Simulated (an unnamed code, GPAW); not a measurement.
### The basis that the transmission of a Ag chain with CO on top of one atom needs

The cell holds 15 atoms: 13 Ag, 1 C and 1 O. Its edges and angles: a = 9.000 Å, b = 9.000 Å, c = 34.580 Å, α = 90.0°, β = 90.0°, γ = 90.0°. Regions: left lead, 6 atoms (6 Ag); channel, 3 atoms (1 Ag, 1 C and 1 O); right lead, 6 atoms (6 Ag). Vacuum lies along a and b. The structure is stacked along c, and the current runs across the ab planes.

```yaml
method: GPAW LCAO, PAW setups; Landauer transmission from Green's functions with principal layers (ASE), zero bias (and 1 further level or step)
program: GPAW 26.7.0
settings_of_one_run: DZP basis, PBE, grid spacing 0.18 Å, smearing width 0.1 eV, energies (-2, 2, 0.05) eV, broadening 0.0001 eV, 1×1×3 SCF mesh, 11 k-points along the leads, period 10.64 Å, temperature 300 K, bias (0.1, 0.2, 0.5, 1, 1.5, 2) V
cost: 7 runs, 9.3 min in all on 2 threads of Arm Neoverse V2, shared host (the runs of this entry)
notes: The geometry was built from estimated bond lengths and not relaxed, so the numbers describe this model structure. The run had no spin polarisation, so a magnetic state, which chains and small molecules with open shells often have, wasn’t tested. The currents use the zero-bias T(E) throughout, which holds only while the bias is small against the distance to the nearest feature.
conductance: 0.0614 G₀
transmission_at_the_fermi_level_mean_of_the_spins: 0.0599
```

In the dzp basis the junction conducts 0.0614 G₀ at 300 K, with T = 0.0599 a spin at the Fermi level; no smaller basis tried comes within 10 % of that conductance. At the Fermi level one eigenchannel carries the current (0.060).

[Logs are printed without paths, hosts, clocks, repeated set-up lines and the standing remarks that a program may print on its own settings, such as how far it seeks lower states.]

[Hosts, paths, dates, database ids (printed as entryN), source tags and the programs' standing remarks are cut or masked in the printed files.]
